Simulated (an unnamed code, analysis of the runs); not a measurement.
# From contact to tunnelling in a linear Pb chain, part 2 of 3

Aim: how does the conductance of a linear Pb chain fall as one bond is opened?

unnamed code; DFT LDA, plane waves, PAW; relaxation of a chain's period (the session's first sound run).

So far, conductance of the junction (G₀): step 4 (transmission, stretch of the bond -0.2 Å) 2.95; step 5 (stretch of the bond 0.3 Å) 2.87. Also conductance of the lead as this run defines it (G₀): step 3 (the wire at its relaxed period) 3.00.

**6. Conductance and thermopower from T(E)**

This step: Landauer integrals over the computed T(E), interpolated linearly between its energies (analysis of the runs above).

Conductance and thermopower are moments of T(E) over the thermal window; sliding the window along E stands for a gate that leaves T(E) rigid.

This step gave:

| Property | Result |
| --- | --- |
| conductance at 300 K, interpolated from T(E) | 2.867 G₀ |
| thermopower at 300 K | 0.07341 μV/K |
| Lorenz number over L0 | 0.9985 |

T(E) held rigid; rough near sharp steps of T(E). Conductance at 300 K against shift of the leads' level:

```
shift of the leads' level (eV)  conductance at 300 K (G₀)
                          -1.6                      0.961
                          -1.4                      0.965
                          -1.2                      0.968
                          -1.0                      0.972
                          -0.8                       1.45
                          -0.6                       2.48
                          -0.4                       2.77
                          -0.2                       2.85
                           0.0                       2.87
                           0.2                       2.85
                           0.4                       2.82
                           0.6                       2.79
                           0.8                       2.77
                           1.0                       2.75
                           1.2                       2.74
                           1.4                       2.74
                           1.6                       2.73
```

T(E) held rigid; rough near sharp steps of T(E). The thermopower at 300 K by shift of the leads' level:

```
shift of the leads' level (eV)  thermopower at 300 K (μV/K)
                         -1.65                       -0.173
                         -1.55                       -0.161
                         -1.45                       -0.151
                         -1.40                       -0.146
                         -1.30                       -0.135
                         -1.20                       -0.124
                         -1.10                       -0.120
                         -1.05                       -0.177
                         -0.95                        -2.35
                         -0.85                        -28.9
                         -0.75                        -27.0
                         -0.65                        -10.7
                         -0.60                        -7.38
                         -0.50                        -3.81
                         -0.40                        -2.03
                         -0.30                        -1.07
                         -0.20                       -0.512
                         -0.15                       -0.319
                         -0.05                      -0.0337
                          0.05                        0.163
                          0.15                        0.295
                          0.20                        0.341
                          0.30                        0.396
                          0.40                        0.406
                          0.50                        0.384
                          0.60                        0.342
                          0.65                        0.317
                          0.75                        0.266
                          0.85                        0.220
                          0.95                        0.181
                          1.05                        0.149
                          1.10                        0.135
                          1.20                        0.111
                          1.30                       0.0897
                          1.40                       0.0696
                          1.45                       0.0601
                          1.55                       0.0431
                          1.65                       0.0302
```

The two levels move by half the bias each and T(E) is held rigid. The current from the zero-bias T(E) by bias:

```
bias (V)  current from the zero-bias T(E) (μA)
   0.000                                     0
   0.100                                  22.2
   0.200                                  44.4
   0.300                                  66.6
   0.400                                  88.7
   0.500                                   111
   0.600                                   133
   0.700                                   155
   0.800                                   176
   0.900                                   198
   1.000                                   219
   1.100                                   240
   1.200                                   261
   1.300                                   281
   1.400                                   300
   1.500                                   319
   1.600                                   336
   1.700                                   352
   1.800                                   366
   1.900                                   381
   2.000                                   395
```

By hand, Mott's formula: S = −(π²k²T/3e) d ln T/dE, and π²k²T/3e = 7.33 μV/K × eV at 300 K. The computed T is 2.87 at -0.075 eV and 2.86 at +0.065 eV, so d ln T/dE ≈ -0.00950 per eV and S ≈ 0.0696 μV/K, against 0.0734 from the integrals.

The thermopower is 0.0734 μV/K. The Lorenz ratio is 1.00, where the Wiedemann-Franz law gives 1. Moving the level by up to 0.1 eV either way gives -0.16 to 0.24 μV/K.

**7. Transmission between the leads, stretch of the bond 0.7 Å**

This step: DFT LDA, plane waves, PAW; transmission of a junction in a chain (unnamed code).

The bond is now opened by 0.7 Å, the other bonds kept.

The cell differs from the one that the last finished run ended in (c 33.789 → 34.189 Å).

input.yaml

```yaml
crystal:
  lattice:
    - [7.5, 0.0, 0.0]
    - [0.0, 7.5, 0.0]
    - [0.0, 0.0, 34.189351048]
  atoms:
    - { symbol: Pb, position: [0.5, 0.5, 0.0] }
    - { symbol: Pb, position: [0.5, 0.5, 0.081627149] }
    - { symbol: Pb, position: [0.5, 0.5, 0.163254298] }
    - { symbol: Pb, position: [0.5, 0.5, 0.244881447] }
    - { symbol: Pb, position: [0.5, 0.5, 0.326508596] }
    - { symbol: Pb, position: [0.5, 0.5, 0.408135745] }
    - { symbol: Pb, position: [0.5, 0.5, 0.510237106] }
    - { symbol: Pb, position: [0.5, 0.5, 0.591864255] }
    - { symbol: Pb, position: [0.5, 0.5, 0.673491404] }
    - { symbol: Pb, position: [0.5, 0.5, 0.755118553] }
    - { symbol: Pb, position: [0.5, 0.5, 0.836745702] }
    - { symbol: Pb, position: [0.5, 0.5, 0.918372851] }
kpoints:
  mp_grid: { grid: [1, 1, 4] }
scf:
  occupations: { method: fermi_dirac, width: 0.05 }
hamiltonian:
  xc: lda
output:
  transmission:
    e_range: [-2, 2]
    de: 0.035
    kmesh: [1, 1]
    reduced_basis: true
    leads: [[11, 0]]
  dos: { projected: true, e_range: [-4, 3] }
  write_potential: true
  write_density: true
  volumetric_format: npy
```

Run with:

```sh
$ dft run input.yaml --threads 4 --pin off --max-ram 8192MiB --backend cpu --events-out ev --progress --plain --runs-dir out
```

Elapsed: 39 s, on 4 threads of Arm Neoverse V1, shared host; peak memory 3 GiB; 2.4 min of CPU time.

The conductance is 2.29 G₀, with 3 channels a spin open in the lead. The conductance is 0.80 times that of the last run that gave one. The lead's Hamiltonian steps by 9.7 meV, which the program lets pass, though it counts in the error estimate.

**8. Transmission, stretch of the bond 1.2 Å**

The bond is now opened by 1.2 Å, the other bonds kept.

The cell differs from the one that the last finished run ended in (c 34.189 → 34.689 Å).

input.yaml, the sections that differ from step 7:

```yaml
crystal:
  lattice:
    - [7.5, 0.0, 0.0]
    - [0.0, 7.5, 0.0]
    - [0.0, 0.0, 34.689351048]
  atoms:
    - { symbol: Pb, position: [0.5, 0.5, 0.0] }
    - { symbol: Pb, position: [0.5, 0.5, 0.080450604] }
    - { symbol: Pb, position: [0.5, 0.5, 0.160901209] }
    - { symbol: Pb, position: [0.5, 0.5, 0.241351813] }
    - { symbol: Pb, position: [0.5, 0.5, 0.321802417] }
    - { symbol: Pb, position: [0.5, 0.5, 0.402253021] }
    - { symbol: Pb, position: [0.5, 0.5, 0.517296374] }
    - { symbol: Pb, position: [0.5, 0.5, 0.597746979] }
    - { symbol: Pb, position: [0.5, 0.5, 0.678197583] }
    - { symbol: Pb, position: [0.5, 0.5, 0.758648187] }
    - { symbol: Pb, position: [0.5, 0.5, 0.839098791] }
    - { symbol: Pb, position: [0.5, 0.5, 0.919549396] }
# kpoints, scf, hamiltonian, output: as in step 7
```

The job ended after 40 s (4 threads; peak memory 3.1 GiB; 2.4 min of CPU time).

The conductance is 1.33 G₀, with 3 channels a spin open in the lead. The conductance is 0.58 times that of the last run that gave one. The lead's Hamiltonian steps by 19.4 meV, which the program lets pass, though it counts in the error estimate.

**9. The open system, stretch of the bond 1.8 Å**

The bond is now opened by 1.8 Å, the other bonds kept.

The cell differs from the one that the last finished run ended in (c 34.689 → 35.289 Å).

input.yaml

```yaml
crystal:
  lattice:
    - [7.5, 0.0, 0.0]
    - [0.0, 7.5, 0.0]
    - [0.0, 0.0, 35.289351048]
  atoms:
    - { symbol: Pb, position: [0.5, 0.5, 0.0] }
    - { symbol: Pb, position: [0.5, 0.5, 0.079082759] }
    - { symbol: Pb, position: [0.5, 0.5, 0.158165519] }
    - { symbol: Pb, position: [0.5, 0.5, 0.237248278] }
    - { symbol: Pb, position: [0.5, 0.5, 0.316331037] }
    - { symbol: Pb, position: [0.5, 0.5, 0.395413796] }
    - { symbol: Pb, position: [0.5, 0.5, 0.525503444] }
    - { symbol: Pb, position: [0.5, 0.5, 0.604586204] }
    - { symbol: Pb, position: [0.5, 0.5, 0.683668963] }
    - { symbol: Pb, position: [0.5, 0.5, 0.762751722] }
    - { symbol: Pb, position: [0.5, 0.5, 0.841834481] }
    - { symbol: Pb, position: [0.5, 0.5, 0.920917241] }
kpoints:
  mp_grid: { grid: [1, 1, 4] }
scf:
  occupations: { method: fermi_dirac, width: 0.05 }
hamiltonian:
  xc: lda
output:
  transmission:
    e_range: [-2, 2]
    de: 0.035
    kmesh: [1, 1]
    reduced_basis: true
    leads: [[11, 0]]
  dos: { projected: true, e_range: [-4, 3] }
  write_potential: true
  write_density: true
  volumetric_format: npy
  elf: true
```

Run time: 41 s. Hardware: 4 threads; peak memory 3.1 GiB; 2.5 min of CPU time.

The conductance is 0.521 G₀, with 3 channels a spin open in the lead. The conductance is 0.39 times that of the last run that gave one. The lead's Hamiltonian steps by 33.1 meV, which the program calls too much for a lead.

**10. Conductance and thermopower from T(E)**

This step: Landauer integrals over the computed T(E), interpolated linearly between its energies (analysis of the runs above).

This step gave:

| Quantity | Value |
| --- | --- |
| conductance at 300 K, interpolated from T(E) | 0.5208 G₀ |
| thermopower at 300 K | -1.231 μV/K |
| Lorenz number over L0 | 0.9880 |

T(E) held rigid; rough near sharp steps of T(E). Conductance at 300 K against shift of the leads' level:

shift of the leads' level (eV), conductance at 300 K (G₀) and a bar from the least value:
```
     -1.6      0.129 
     -1.4      0.152 ##
     -1.2      0.177 ###
     -1.0      0.202 #####
     -0.8      0.233 #######
     -0.6      0.283 ##########
     -0.4      0.368 ################
     -0.2      0.467 ######################
      0.0      0.521 ##########################
      0.2      0.512 #########################
      0.4      0.490 ########################
      0.6      0.481 #######################
      0.8      0.486 ########################
      1.0      0.501 #########################
      1.2      0.523 ##########################
      1.4      0.550 ############################
      1.6      0.583 ##############################
```

T(E) held rigid; rough near sharp steps of T(E). Thermopower at 300 K against shift of the leads' level:

```
shift of the leads' level (eV)  thermopower at 300 K (μV/K)
                         -1.65                        -6.29
                         -1.55                        -6.09
                         -1.45                        -5.87
                         -1.40                        -5.76
                         -1.30                        -5.51
                         -1.20                        -5.23
                         -1.10                        -4.92
                         -1.05                        -4.76
                         -0.95                        -4.57
                         -0.85                        -5.89
                         -0.75                        -6.55
                         -0.65                        -7.71
                         -0.60                        -8.52
                         -0.50                        -9.73
                         -0.40                        -9.88
                         -0.30                        -8.85
                         -0.20                        -6.75
                         -0.15                        -5.40
                         -0.05                        -2.54
                          0.05                       -0.121
                          0.15                         1.32
                          0.20                         1.66
                          0.30                         1.72
                          0.40                         1.29
                          0.50                        0.690
                          0.60                       0.0983
                          0.65                       -0.168
                          0.75                       -0.628
                          0.85                       -0.992
                          0.95                        -1.27
                          1.05                        -1.49
                          1.10                        -1.58
                          1.20                        -1.74
                          1.30                        -1.87
                          1.40                        -1.98
                          1.45                        -2.04
                          1.55                        -2.13
                          1.65                        -2.22
```

The two levels move by half the bias each and T(E) is held rigid. The current from the zero-bias T(E) by bias:

```
bias (V)  current from the zero-bias T(E) (μA)
   0.000                                     0
   0.100                                  4.03
   0.200                                  8.03
   0.300                                  12.0
   0.400                                  15.8
   0.500                                  19.5
   0.600                                  23.2
   0.700                                  26.7
   0.800                                  30.0
   0.900                                  33.3
   1.000                                  36.5
   1.100                                  39.5
   1.200                                  42.5
   1.300                                  45.5
   1.400                                  48.3
   1.500                                  51.2
   1.600                                  54.0
   1.700                                  56.8
   1.800                                  59.5
   1.900                                  62.2
   2.000                                  65.0
```

The thermopower is -1.23 μV/K. The Lorenz ratio is 0.99, where the Wiedemann-Franz law gives 1. Moving the level by up to 0.1 eV either way gives -4.0 to 0.74 μV/K.

**11. Transmission between the leads, stretch of the bond 2.5 Å**

This step: DFT LDA, plane waves, PAW; transmission of a junction in a chain (unnamed code).

The bond is now opened by 2.5 Å, the other bonds kept.

The cell differs from the one that the last finished run ended in (c 35.289 → 35.989 Å).

input.yaml

```yaml
crystal:
  lattice:
    - [7.5, 0.0, 0.0]
    - [0.0, 7.5, 0.0]
    - [0.0, 0.0, 35.989351048]
  atoms:
    - { symbol: Pb, position: [0.5, 0.5, 0.0] }
    - { symbol: Pb, position: [0.5, 0.5, 0.077544584] }
    - { symbol: Pb, position: [0.5, 0.5, 0.155089168] }
    - { symbol: Pb, position: [0.5, 0.5, 0.232633752] }
    - { symbol: Pb, position: [0.5, 0.5, 0.310178336] }
    - { symbol: Pb, position: [0.5, 0.5, 0.38772292] }
    - { symbol: Pb, position: [0.5, 0.5, 0.534732496] }
    - { symbol: Pb, position: [0.5, 0.5, 0.61227708] }
    - { symbol: Pb, position: [0.5, 0.5, 0.689821664] }
    - { symbol: Pb, position: [0.5, 0.5, 0.767366248] }
    - { symbol: Pb, position: [0.5, 0.5, 0.844910832] }
    - { symbol: Pb, position: [0.5, 0.5, 0.922455416] }
kpoints:
  mp_grid: { grid: [1, 1, 4] }
scf:
  occupations: { method: fermi_dirac, width: 0.05 }
hamiltonian:
  xc: lda
output:
  transmission:
    e_range: [-2, 2]
    de: 0.035
    kmesh: [1, 1]
    reduced_basis: true
    leads: [[11, 0]]
  dos: { projected: true, e_range: [-4, 3] }
  write_potential: true
  write_density: true
  volumetric_format: npy
```

It took 40 s on 4 threads; peak memory 3.2 GiB.

The conductance is 0.142 G₀, with 3 channels a spin open in the lead. The conductance is 0.27 times that of the last run that gave one. The lead's Hamiltonian steps by 39.7 meV, which the program calls too much for a lead.

**12. Transmission, stretch of the bond 3.3 Å**

The bond is now opened by 3.3 Å, the other bonds kept.

The cell differs from the one that the last finished run ended in (c 35.989 → 36.789 Å).

input.yaml, the sections that differ from step 11:

```yaml
crystal:
  lattice:
    - [7.5, 0.0, 0.0]
    - [0.0, 7.5, 0.0]
    - [0.0, 0.0, 36.789351048]
  atoms:
    - { symbol: Pb, position: [0.5, 0.5, 0.0] }
    - { symbol: Pb, position: [0.5, 0.5, 0.075858344] }
    - { symbol: Pb, position: [0.5, 0.5, 0.151716688] }
    - { symbol: Pb, position: [0.5, 0.5, 0.227575033] }
    - { symbol: Pb, position: [0.5, 0.5, 0.303433377] }
    - { symbol: Pb, position: [0.5, 0.5, 0.379291721] }
    - { symbol: Pb, position: [0.5, 0.5, 0.544849935] }
    - { symbol: Pb, position: [0.5, 0.5, 0.620708279] }
    - { symbol: Pb, position: [0.5, 0.5, 0.696566623] }
    - { symbol: Pb, position: [0.5, 0.5, 0.772424967] }
    - { symbol: Pb, position: [0.5, 0.5, 0.848283312] }
    - { symbol: Pb, position: [0.5, 0.5, 0.924141656] }
# kpoints, scf, hamiltonian, output: as in step 11
```

Elapsed: 40 s, on 4 threads; peak memory 3.2 GiB.

The transmission, one spin by energy, zero at the Fermi level:

energy (eV), transmission, one spin and a bar:
```
   -2.000      0.002 
   -1.895      0.003 
   -1.790      0.003 
   -1.685      0.004 
   -1.615      0.004 
   -1.510      0.005 #
   -1.405      0.005 #
   -1.300      0.006 #
   -1.195      0.007 #
   -1.090      0.008 #
   -0.985      0.009 ##
   -0.915      0.010 ##
   -0.810      0.011 ##
   -0.705      0.012 ##
   -0.600      0.014 ###
   -0.495      0.016 ###
   -0.390      0.019 ####
   -0.285      0.021 ####
   -0.215      0.023 #####
   -0.110      0.026 #####
   -0.005      0.028 ######
    0.100      0.030 ######
    0.205      0.032 #######
    0.310      0.033 #######
    0.415      0.035 ########
    0.485      0.037 ########
    0.590      0.040 #########
    0.695      0.043 #########
    0.800      0.046 ##########
    0.905      0.050 ###########
    1.010      0.055 ############
    1.115      0.060 #############
    1.185      0.064 ##############
    1.290      0.071 ################
    1.395      0.078 ##################
    1.500      0.087 ####################
    1.605      0.097 ######################
    1.710      0.108 ########################
    1.815      0.122 ############################
    1.885      0.132 ##############################
```

The conductance is 0.0282 G₀, with 3 channels a spin open in the lead. The conductance is 0.20 times that of the last run that gave one. The lead's Hamiltonian steps by 41.5 meV, which the program calls too much for a lead. The largest term of the program's error estimate is 6 %.

**13. Transmission, stretch of the bond 4.2 Å**

The bond is now opened by 4.2 Å, the other bonds kept.

The cell differs from the one that the last finished run ended in (c 36.789 → 37.689 Å).

input.yaml, the sections that differ from step 12:

```yaml
crystal:
  lattice:
    - [7.5, 0.0, 0.0]
    - [0.0, 7.5, 0.0]
    - [0.0, 0.0, 37.689351048]
  atoms:
    - { symbol: Pb, position: [0.5, 0.5, 0.0] }
    - { symbol: Pb, position: [0.5, 0.5, 0.074046891] }
    - { symbol: Pb, position: [0.5, 0.5, 0.148093781] }
    - { symbol: Pb, position: [0.5, 0.5, 0.222140672] }
    - { symbol: Pb, position: [0.5, 0.5, 0.296187562] }
    - { symbol: Pb, position: [0.5, 0.5, 0.370234453] }
    - { symbol: Pb, position: [0.5, 0.5, 0.555718656] }
    - { symbol: Pb, position: [0.5, 0.5, 0.629765547] }
    - { symbol: Pb, position: [0.5, 0.5, 0.703812438] }
    - { symbol: Pb, position: [0.5, 0.5, 0.777859328] }
    - { symbol: Pb, position: [0.5, 0.5, 0.851906219] }
    - { symbol: Pb, position: [0.5, 0.5, 0.925953109] }
# kpoints, scf, hamiltonian, output: as in step 12
```

Wall time 40 s (4 threads); peak memory 3.3 GiB.

The conductance is 0.00429 G₀, with 3 channels a spin open in the lead. The conductance is 0.15 times that of the last run that gave one. The lead's Hamiltonian steps by 42.0 meV, which the program calls too much for a lead. The largest term of the program's error estimate is 8 %.

(Part 2 of 3 ends here.)

[Logs are printed without paths, hosts, clocks, repeated set-up lines and the standing remarks that a program may print on its own settings, such as how far it seeks lower states.]

[Hosts, paths, dates, database ids (printed as entryN), source tags and the programs' standing remarks are cut or masked in the printed files.]
